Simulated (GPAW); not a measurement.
# Quasiparticle gap of ZrS2 (2H monolayer) in GPAW, part 2 of 2

Wanted: ground state, empty states, screening and self-energy for ZrS2 (2H monolayer).

GPAW 26.7.0; LDA and many-body steps on it, plane waves. Known limits of the many-body steps: not at the basis limit; no spin-orbit coupling.

So far. Step 4 (Bands along the symmetry lines): The gap is 0.834 eV, −0.066 eV from the run before at this level. Step 5 (Empty states on the mesh, 12×12×1 mesh, 259 bands): On this mesh the gap is 0.901 eV.

### 6. Screening and self-energy, 12×12×1 mesh, 116 bands, screening to 48 eV

G0W0 replaces the xc potential by the self-energy, built once from these orbitals. Only a window of levels is corrected, while the sums run over the empty bands that the input names.

This step: G0W0 on LDA, plane waves, PAW.

run.py

```python
import json
import numpy as np
from gpaw.mpi import world
from gpaw.response.g0w0 import G0W0

gw = G0W0('full.gpw',
    filename='gw',
    kpts=[0, 2, 6, 12],
    bands=(10, 14),
    ecut=48,
    nbands=116,
    truncation='2D',
    integrate_gamma='sphere',
    q0_correction=True,
    frequencies={'type': 'nonlinear', 'domega0': 0.15, 'omega2': 15.0},
    eta=0.1,
    nblocksmax=True)
gw.calculate()
res = {mode: {k: v for k, v in r.items() if k != 'sigma_eskwn'}
       for mode, r in gw.all_results.items()}

if world.rank == 0:
    with open('result.json', 'w') as f:
        json.dump(res, f, default=lambda x: x.tolist())
```

On the command line:

```console
$ mpirun -n 8 gpaw python run.py
```

Numbers of over 12 decimals in the logs are rounded to 6 here.

Output:

```text
Using integrator: PointIntegrator
NonLinearFrequencyDescriptor(from 0.000 to 95.411 eV, 176 points)
Nonperiodic BCs:  [False False  True]
Using integrator: PointIntegrator
NonLinearFrequencyDescriptor(from 0.000 to 95.411 eV, 176 points)
Nonperiodic BCs:  [False False  True]
Applying analytical 2D correction to W:
    Evaluating Gamma point contribution to W on a 13x13x1 grid
  ___  _ _ _
 |   || | | |
 | | || | | |
 |__ ||_____|
 |___|

BZ k-points: Symmetries present (total): 12

  [... matrices ...]
144 k-points: 12 x 12 x 1 Monkhorst-Pack grid + [1/24,1/24,0.000000]
19 k-points in the irreducible part of the Brillouin zone
       k-points in crystal coordinates                weights
   0:    -0.00000000   -0.00000000    0.00000000          1/144
   1:     0.08333333   -0.00000000    0.00000000          6/144
   2:     0.16666667   -0.08333333    0.00000000          6/144
   3:     0.16666667   -0.00000000    0.00000000          6/144
   4:     0.25000000   -0.08333333    0.00000000         12/144
   5:     0.25000000   -0.00000000    0.00000000          6/144
   6:     0.33333333   -0.16666667    0.00000000          6/144
   7:     0.33333333   -0.08333333    0.00000000         12/144
   8:     0.33333333   -0.00000000    0.00000000          6/144
   9:     0.33333333    0.33333333    0.00000000          2/144
          ...
  18:     0.50000000    0.50000000    0.00000000          3/144

Distributing spins, k-points and bands (1 x 4 x 4) over 1 process
Number of blocks: 8

Quasi particle states:
k-points (IBZ indices): [0, 2, 6, 12]
Band range: (10, 14)
  [... matrices ...]
Computational parameters:
Plane wave cut-off: 48 eV
Number of bands: 116
Coulomb cutoff: 2D
Broadening: 0.1 eV

fxc modes: GW
Kernel: RPA
Using full-frequency real axis integration
Summing all q:

Calculating screened Coulomb potential
2D Coulomb truncation
NonLinearFrequencyDescriptor(from 0.000 to 95.411 eV, 176 points)
Removing empty qpoint cache files...

Calculating chi0 body with:
    Ground state adapter containing:
    Number of spins: 1
    Number of kpoints: 144
    Number of irreducible kpoints: 19
    Number of completely occupied states: 12
    Number of partially occupied states: 12
    Occupied states memory: 4.271484375 M / cpu

    Linear response parametrization:
    q_c: [-2.0816681711721685e-17, -2.0816681711721685e-17, 0.0]
    Number of frequency points: 176
    Planewave cutoff: 48.0
    Number of bands: 116
    Number of planewaves: 95
    Broadening (eta): 0.1
    comm.size: 8
    kncomm.size: 1
    blockcomm.size: 8

    Memory estimate of potentially large arrays:
        chi0_wGG: 3.029633 M / cpu
Integrating chi0 body.

Symmetries of q_c:
    Direct symmetries (Uq -> q): 12
    Indirect symmetries (TUq -> q): 12
In total 24 allowed symmetries.

  [... matrices ...]
19 groups of equivalent kpoints. 86.805556% reduction.

Integral kind: spectral function
Integrating chi0 head and wings.

Symmetries of q_c:
    Direct symmetries (Uq -> q): 12
    Indirect symmetries (TUq -> q): 12
In total 24 allowed symmetries.

  [... matrices ...]
19 groups of equivalent kpoints. 86.805556% reduction.

Integral kind: spectral function wings

Calculating chi0 body with:
    Ground state adapter containing:
    Number of spins: 1
    Number of kpoints: 144
    Number of irreducible kpoints: 19
    Number of completely occupied states: 12
    Number of partially occupied states: 12
[... the further q-points ...]

Results:
f:      Occupation numbers
eps:     KS-eigenvalues [eV]
vxc:     KS vxc [eV]
exx:     Exact exchange [eV]
sigma:   Self-energies [eV]
dsigma:  Self-energy derivatives
Z:       Renormalization factors
qp:      QP-energies [eV]

k-point 0 (0): (-0.000, -0.000, 0.000)                GW
band       f     eps     vxc     exx   sigma  dsigma       Z      qp
                                                                   GW
  10   1.000  -2.473 -16.399 -18.322   1.931  -0.389   0.720  -2.467
  11   1.000  -2.346 -14.274 -16.993   2.236  -0.417   0.706  -2.686
  12   0.000   0.413 -15.375  -9.670  -3.820  -0.443   0.693   1.719
  13   0.000   2.008 -16.852 -11.565  -3.203  -0.356   0.737   3.546

k-point 1 (2): (0.167, -0.083, 0.000)                GW
band       f     eps     vxc     exx   sigma  dsigma       Z      qp
                                                                   GW
  10   1.000  -2.895 -16.038 -18.192   2.108  -0.419   0.705  -2.927
  11   1.000  -1.961 -15.220 -17.671   2.087  -0.387   0.721  -2.223
  12   0.000  -0.023 -15.646 -10.121  -3.643  -0.399   0.715   1.322
  13   0.000   1.933 -16.154 -10.493  -3.676  -0.359   0.736   3.393

k-point 2 (6): (0.333, -0.167, 0.000)                GW
band       f     eps     vxc     exx   sigma  dsigma       Z      qp
                                                                   GW
  10   1.000  -3.046 -15.547 -17.907   2.139  -0.411   0.709  -3.203
  11   1.000  -1.971 -15.482 -18.000   2.168  -0.397   0.716  -2.222
  12   0.000  -0.865 -15.213 -10.001  -3.369  -0.375   0.727   0.476
  13   0.000   1.825 -15.925 -10.045  -3.856  -0.344   0.744   3.331

k-point 3 (12): (0.417, -0.000, 0.000)                GW
band       f     eps     vxc     exx   sigma  dsigma       Z      qp
                                                                   GW
  10   1.000  -2.513 -15.921 -18.196   2.056  -0.395   0.717  -2.670
  11   1.000  -2.328 -15.312 -17.950   2.303  -0.423   0.703  -2.563
  12   0.000  -1.061 -14.233  -9.616  -3.041  -0.344   0.744   0.112
  13   0.000   2.256 -18.283 -11.426  -4.429  -0.432   0.698   3.952
```

Run time: 4.3 min. Hardware: 8 MPI ranks of Arm Neoverse V1, shared host; peak memory 3.9 GiB.

Numbers from this step:

| Property | Result |
| --- | --- |
| G0W0 gap on the mesh | 2.334 eV |
| least direct G0W0 gap on the computed points | 2.676 eV |
| Z at the valence top | 0.7159 |
| Z at the conduction bottom | 0.7442 |
| starting gap on the mesh | 0.9006 eV |
| k of the valence top | 0.3333, -0.1667, 0 |
| k of the conduction bottom | 0.4167, 0, 0 |

The gap on the mesh goes from 0.90 eV to 2.33 eV, a correction of +1.43 eV.

Limits: finite bands, cutoff and mesh; no spin-orbit coupling. v1 is the top filled band, c1 the lowest empty one. The levels before and after the correction (eV, zero at the valence-band top of each column):

```csv
,conduction bottom,valence top
Kohn-Sham,0.90,0.00
G0W0,2.33,0.00
```

```csv
,level,energy (eV)
Kohn-Sham,(0.333 -0.167 0) v2,-1.085
Kohn-Sham,(0.333 -0.167 0) v1,-0.010
Kohn-Sham,(0.333 -0.167 0) c1,1.096
Kohn-Sham,(0.333 -0.167 0) c2,3.786
Kohn-Sham,(0.417 0 0) v2,-0.552
Kohn-Sham,(0.417 0 0) v1,-0.367
Kohn-Sham,(0.417 0 0) c1,0.901
Kohn-Sham,(0.417 0 0) c2,4.217
G0W0,(0.333 -0.167 0) v2,-0.982
G0W0,(0.333 -0.167 0) v1,0.000
G0W0,(0.333 -0.167 0) c1,2.697
G0W0,(0.333 -0.167 0) c2,5.552
G0W0,(0.417 0 0) v2,-0.449
G0W0,(0.417 0 0) v1,-0.342
G0W0,(0.417 0 0) c1,2.334
G0W0,(0.417 0 0) c2,6.174
```

### 7. Where the time went

Times are wall times on 8 MPI ranks of Arm Neoverse V1, shared host, good to a factor of about two.

```csv
step,time,share,memory (GiB)
relaxation,21 s,5 %,1.5
ground state,7.8 s,2 %,1.3
bands along the symmetry lines,9.3 s,2 %,1.3
empty states on the mesh,2 min,29 %,8.2
screening and self-energy,4.3 min,62 %,3.9
```

### 8. What came out

```yaml
lda_gap: 0.83 eV, indirect
g0w0_gap_on_the_mesh: 2.33 eV
g0w0_gap_over_the_zone_rigid_shift: 2.27 eV
gw_settings: 12×12×1 mesh, 116 bands, screening to 48 eV, full frequency, Hilbert transform
known_limits: not at the basis limit; no spin-orbit coupling
```

**Reading.** G0W0 moves the gap on the mesh from 0.90 eV to 2.33 eV (+1.43 eV), with Z of 0.72 and 0.74 at the edges. The mesh misses the band edges by 0.07 eV in all; a rigid shift gives 2.27 eV for the zone. The dearest step here is «screening and self-energy». Bands and cutoff are finite, so the gap is not at the basis limit. The miss can reach some tenths of an eV and take either sign; the mesh is an error of its own. These stock PAW sets were not made for GW. A denser mesh or path gives a starting gap of 0.83 eV: the GW mesh misses a band edge, so its gaps are not the fundamental one. The many-body steps are scalar-relativistic: spin-orbit coupling is not in them.

[Paths, hosts, dates, memory and timing lines, banners, echoed tables and standing remarks are left out of the program output.]

[Logs are printed without paths, hosts, clocks, repeated set-up lines and the standing remarks that a program may print on its own settings, such as how far it seeks lower states.]

[Runs of the session that timed out or met a known fault of the program may be left out.]

[Hosts, paths, dates, database ids (printed as entryN), source tags and the programs' standing remarks are cut or masked in the printed files.]
